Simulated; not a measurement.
# How the conductance of NbN/AlN/NbN changes with thickness, part 7 of 7

Aim: the conductance of NbN/AlN/NbN junctions as the barrier thickens. Both electrodes are NbN rock salt(111); the barrier is AlN wurtzite(0001) (whole bilayers). In the first transport cell, after relaxation, the nearest pair of electrode and barrier is Nb–N at 2.12 Å, along the normal, at the lower face and Nb–N at 2.92 Å, along the normal, at the upper one. All share a net of side 3.125 Å, which strains the lower electrode by +0.0 % and the barrier by -0.2 %, against typed lattice constants near PBE's. The first steps treat the bulk electrodes alone.

PBE DFT, plane waves, PAW files (the session's first sound run).

So far, transmission at the Fermi level (a spin, zone mean): step 4 (transmission over a wide range of energy) 0.00127; step 5 (conductance on a fine mesh, atomic planes in the barrier 4, gap between the …) 0.0678; step 6 (conductance on a fine mesh, 38 atoms) 8.9e-4; step 11 (the same cell, other settings, 38 atoms: output.transmission.temperature = 77.0) 0.00127. Also channels of the lower lead: step 4 1.85; step 6 1.82; step 11 1.85.

**12. The same cell, other settings, 34 atoms**

This step: PBE DFT, plane waves, PAW files; ballistic transmission by layer matching between semi-infinite leads; changed: output.transmission.e_range = [-0.5, 0.5], output.transmission.de = 0.035.

System of this step: NbN/AlN/NbN. The cell holds 34 atoms: 16 Nb, 16 N and 2 Al. Its edges and angles: a = 3.125 Å, b = 3.125 Å, c = 57.247 Å, α = 90.0°, β = 90.0°, γ = 120.0°. Regions: left electrode, 15 atoms (8 Nb and 7 N); barrier, 4 atoms (2 N and 2 Al); right electrode, 15 atoms (8 Nb and 7 N). Vacuum lies along c.

This run repeats an earlier one, its twin (the conductance run, 4 atomic planes between the electrodes), with two settings changed (output.transmission.e_range, output.transmission.de; files written aside). It is meant to test what the energy window and step decide. Where the input is shown as a difference, that is against the step before, not the twin.

File input.yaml:

```yaml
crystal:
  lattice:
    - [3.125, 0.0, 0.0]
    - [-1.5625, 2.7063293868, 0.0]
    - [0.0, 0.0, 57.2473038177]
  atoms:
    - { symbol: Nb, position: [0.33333333, 0.66666667, 0.122276501] }
    - { symbol: "N", position: [0.66666667, 0.33333333, 0.1445747386] }
    - { symbol: Nb, position: [0.0, 0.0, 0.1668729762] }
    - { symbol: "N", position: [0.33333333, 0.66666667, 0.1891712139] }
    - { symbol: Nb, position: [0.66666667, 0.33333333, 0.2114694515] }
    - { symbol: "N", position: [0.0, 0.0, 0.2337676891] }
    - { symbol: Nb, position: [0.33333333, 0.66666667, 0.2560659268] }
    - { symbol: "N", position: [0.66666667, 0.33333333, 0.2783641644] }
    - { symbol: Nb, position: [0.0, 0.0, 0.300662402] }
    - { symbol: "N", position: [0.33333333, 0.66666667, 0.3229606397] }
    - { symbol: Nb, position: [0.66666667, 0.33333333, 0.3452588773] }
    - { symbol: "N", position: [0.0, 0.0, 0.3675571149] }
    - { symbol: Nb, position: [0.33333333, 0.66666667, 0.3898553526] }
    - { symbol: "N", position: [0.66666667, 0.33333333, 0.4121535902] }
    - { symbol: Nb, position: [0.0, 0.0, 0.4346852014] }
    - { symbol: "N", position: [0.0, 0.0, 0.4717265537] }
    - { symbol: Al, position: [0.33333333, 0.66666667, 0.4810903284] }
    - { symbol: "N", position: [0.33333333, 0.66666667, 0.5149055782] }
    - { symbol: Al, position: [0.0, 0.0, 0.5254771994] }
    - { symbol: Nb, position: [0.33333333, 0.66666667, 0.5659735517] }
    - { symbol: "N", position: [0.66666667, 0.33333333, 0.5878464098] }
    - { symbol: Nb, position: [0.0, 0.0, 0.6101446474] }
    - { symbol: "N", position: [0.33333333, 0.66666667, 0.6324428851] }
    - { symbol: Nb, position: [0.66666667, 0.33333333, 0.6547411227] }
    - { symbol: "N", position: [0.0, 0.0, 0.6770393603] }
    - { symbol: Nb, position: [0.33333333, 0.66666667, 0.699337598] }
    - { symbol: "N", position: [0.66666667, 0.33333333, 0.7216358356] }
    - { symbol: Nb, position: [0.0, 0.0, 0.7439340732] }
    - { symbol: "N", position: [0.33333333, 0.66666667, 0.7662323109] }
    - { symbol: Nb, position: [0.66666667, 0.33333333, 0.7885305485] }
    - { symbol: "N", position: [0.0, 0.0, 0.8108287861] }
    - { symbol: Nb, position: [0.33333333, 0.66666667, 0.8331270238] }
    - { symbol: "N", position: [0.66666667, 0.33333333, 0.8554252614] }
    - { symbol: Nb, position: [0.0, 0.0, 0.877723499] }
kpoints:
  mp_grid: { grid: [12, 12, 1] }
scf:
  occupations: { method: fermi_dirac, width: 0.1 }
  max_iter: 150
hamiltonian:
  xc: pbe
output:
  transmission:
    kmesh: [30, 30]
    e_range: [-0.5, 0.5]
    de: 0.035
    leads: [[6, 8], [26, 28]]
```

On the command line:

```console
dft run input.yaml --threads 4 --pin off --max-ram 12288MiB --backend cpu --events-out ev --progress --plain --runs-dir out
```

Numbers of over 12 decimals in the logs are rounded to 6 here.

The program printed:

```text
[...]
Crystal: 34 atoms, lattice volume = 484.156 Å³
Basis set: ecut = 420 eV, 9383 PW (Γ)
Bands: 181, of which v1, the nominal top of the filled ones, is band 147 counted from 1 (146 counted from 0)
Symmetry: 6 space group operations
[...]
k-points: 19 of 144 (time reversal used)
[...]
SCF iter   1: F=—  HF=-80084.751788 eV  |F-HF|=—  |Δ(HF+E_count)|=         —  Δρ=8.91e-3  dr2=6.06e1  ethr=1.77e-3  ⟨swp⟩=7.3  Hψ=15803  notcnv=0
[...]
SCF iter   8: F=-80084.579247 eV  HF=-80084.579247 eV  |F-HF|=6.94e-9  |Δ(HF+E_count)|=   1.00e-8  Δρ=1.34e-6  dr2=1.85e-8  ethr=3.40e-11  ⟨swp⟩=9.2  Hψ=10289  notcnv=0
SCF 1 converged in 8 iterations: F = -80084.579247 eV  dr2 = 1.85e-8
[...]
transmission: 413 of 4095 steps passed
transmission: 822 of 4095 steps passed
[...]
transmission: 4095 of 4095 steps passed
SCF converged after 8 iterations
Free energy (F): -80084.579247 eV
[...]
Internal energy: -80083.965529 eV  (E = F + TS)
E sigma→0 (E₀):  -80084.272388 eV
Entropy (-TS):   -0.613718 eV (-18.051 meV/atom)
Fermi energy:    13.791255 eV
[...]
--- Band table (eV; the first three rows and the last of 19) ---
  k-point 0: bands = [... 143 lower, 12.7279, 12.7458, 12.7458, 12.7703, 13.0168, 13.0325, 13.0602, 13.1652, ... 30 higher]
  k-point 1: bands = [... 143 lower, 12.7951, 12.9097, 12.9333, 12.9400, 13.0473, 13.0743, 13.1872, 13.2553, ... 30 higher]
  k-point 2: bands = [... 143 lower, 12.9291, 12.9577, 13.0605, 13.3147, 13.3412, 13.3740, 13.4096, 13.4607, ... 30 higher]
  k-point 18: bands = [... 143 lower, 13.5589, 13.5689, 13.5868, 13.8781, 13.9589, 14.0986, 14.2331, 14.2581, ... 30 higher]
--- Transmission ---
  basis      : 73 plane waves across, 45 finite elements along
  points     : 91, standing for a mesh of 30 x 30
[...]
filled         : 10.3 meV under the level at which it is neutral
    channels       : 1.808889e0 a spin
[...]
slowest decay  : 0.0062 /Å at (0.2667, 0.1667)
[...]
filled         : 18.6 meV under the level at which it is neutral
    channels       : 1.802222e0 a spin
[...]
slowest decay  : 0.0054 /Å at (0.2667, 0.1667)
  junction   : crystal 0 to crystal 1, 17.09 to 40.16 Å
    transmission   : 6.992048e-2 a spin
[...]
resistance     : 1.4926e-2 Ω µm² beyond half of each lead's own
```

Wall time 4.2 min (4 threads of Arm Neoverse V1, shared host); peak memory 2.6 GiB; 15 min of CPU time.

Numbers from this step:

- free energy: -80084.5792 eV
- Fermi energy: 13.79 eV
- transmission at the Fermi level (a spin, zone mean): 0.06992
- channels of the lower lead: 1.809
- channels of the upper lead: 1.802
- potential step in the lower lead: 17.2 meV
- potential step in the upper lead: 15.4 meV
- junction conductance: 6.44e13 S/m²
- error estimates by source, in the log's order: 0.7, 0.1, 7.2, 508.5, 1.1 %
- resistance-area product beyond the leads: 0.01493 Ω um²

One spin. The transmission, zone mean by energy, zero at the Fermi level:

| energy (eV) | transmission, zone mean |
| --- | --- |
| -0.500 | 0.0513 |
| -0.465 | 0.0498 |
| -0.430 | 0.0539 |
| -0.395 | 0.0557 |
| -0.360 | 0.0550 |
| -0.325 | 0.0590 |
| -0.290 | 0.0621 |
| -0.255 | 0.0561 |
| -0.220 | 0.0584 |
| -0.185 | 0.0654 |
| -0.150 | 0.0656 |
| -0.115 | 0.0656 |
| -0.080 | 0.0687 |
| -0.045 | 0.0684 |
| -0.010 | 0.0699 |
| 0.025 | 0.0685 |
| 0.060 | 0.0769 |
| 0.095 | 0.0780 |
| 0.130 | 0.0694 |
| 0.165 | 0.0599 |
| 0.200 | 0.0583 |
| 0.235 | 0.0661 |
| 0.270 | 0.0634 |
| 0.305 | 0.0560 |
| 0.340 | 0.0575 |
| 0.375 | 0.0595 |
| 0.410 | 0.0614 |
| 0.445 | 0.0672 |
| 0.480 | 0.0622 |

One spin. Open channels, zone mean against energy, zero at the Fermi level:

| energy (eV) | lower lead | upper lead |
| --- | --- | --- |
| -0.500 | 1.71 | 1.71 |
| -0.465 | 1.74 | 1.71 |
| -0.430 | 1.74 | 1.74 |
| -0.395 | 1.75 | 1.75 |
| -0.360 | 1.75 | 1.75 |
| -0.325 | 1.77 | 1.77 |
| -0.290 | 1.8 | 1.79 |
| -0.255 | 1.8 | 1.8 |
| -0.220 | 1.83 | 1.81 |
| -0.185 | 1.83 | 1.83 |
| -0.150 | 1.84 | 1.84 |
| -0.115 | 1.88 | 1.87 |
| -0.080 | 1.80 | 1.85 |
| -0.045 | 1.77 | 1.78 |
| -0.010 | 1.81 | 1.80 |
| 0.025 | 1.82 | 1.84 |
| 0.060 | 1.84 | 1.86 |
| 0.095 | 1.82 | 1.80 |
| 0.130 | 1.88 | 1.86 |
| 0.165 | 1.85 | 1.86 |
| 0.200 | 1.86 | 1.86 |
| 0.235 | 1.88 | 1.89 |
| 0.270 | 1.90 | 1.88 |
| 0.305 | 1.91 | 1.90 |
| 0.340 | 1.96 | 1.97 |
| 0.375 | 1.96 | 1.96 |
| 0.410 | 1.95 | 1.94 |
| 0.445 | 2.03 | 2.02 |
| 0.480 | 2.04 | 2.04 |

Transmission over k1 and k2. At -0.0100 eV from the Fermi level.

Ten even steps from '_' (0.000) to '@' (0.292), each cell a mean:
```
____::@@..==##..__..**==::%%::..____..--__....::::......--__
++****++::====::______==++--======****==______....__..__--::
::----::::::::==::____--==::..::------........__________....
==++====::..::==--::..::--==..--..--++==**::..__________....
::==..==--::++----::::..::::--++::--====--::::::::______::::
::______----------::........::----------______::::__..__..::
====______..::::::....______....::::::::..____..++--..____..
..++::::::..::......______________..........::::++==__..++::
##--======--::::..____________________....::--======..@@::..
__**==--::::--::::..____________________..::--==..--::%%..__
____++--::..**----..____________________..::----++::::====__
____..##::::__----::..____________________..::----..::::++--
++....@@..==--==--::....__________________....::::----==--++
::::++--__======--::::......______________......::::--==--==
==..____..==**______..::::......________......::::..______**
::....__....::::______::------::::........::::----::::______
::::::______::::::::..====----==--::......::----==--==--__::
==....________....::##==++::__==::--::::..::----==__::====**
......__________....::..::::::::..::==::....--==..::::::::::
##::..__..__..__..____--####++------++==______--====::==**##
__..==......::::....__++..____::==++--====..__..**==..%%--..
____..##__==::::::::==__##..______--##..**--::::==++__@@..__
```
Columns: k1 (b1) from -0.5 to 0.467; rows upwards: k2 (b2) from -0.5 to 0.467.

The conductance is 6.4e13 S/m² against 6.4e13 S/m² in the twin: no change within 1 %.

**13. Results**

- 1/G at 7.52 Å gap: 0.0156 Ω um²
- 1/G at 22.5 Å gap: 2134 Ω um²
- decay constant β: 0.77 Å⁻¹

In words: A fit of ln G against d gives β = 0.77 Å⁻¹, and step by step the slopes are 0.87, 0.66 and 0.83 Å⁻¹. They differ by more than a fifth, so the fit is an average; how much of this is a real bend and how much error of the runs wasn't traced. At the Fermi level the layers of the barrier in the wide-window run (8 planes) hold from 0.0054 to 0.10 states an eV and atom. For band edges and narrow resonances between the energies solved the program's estimate reaches 1923 %, so such features can't be ruled out. The program's largest other error estimate on these conductances is 3066 %, from the leads' potential steps, in the run that gave 8.2e11 S/m², so that value may be off by a large factor, and what is derived from it shares the doubt. No spin-orbit coupling, phonons, disorder or image charges enter; the interfaces are ordered, one cell wide and lattice-matched by strain. Semilocal gaps are too small, which can bring a band edge of the barrier nearer to the Fermi level than it is.

[Logs are printed without paths, hosts, clocks, repeated set-up lines and the standing remarks that a program may print on its own settings, such as how far it seeks lower states.]

[Hosts, paths, dates, database ids (printed as entryN), source tags and the programs' standing remarks are cut or masked in the printed files.]
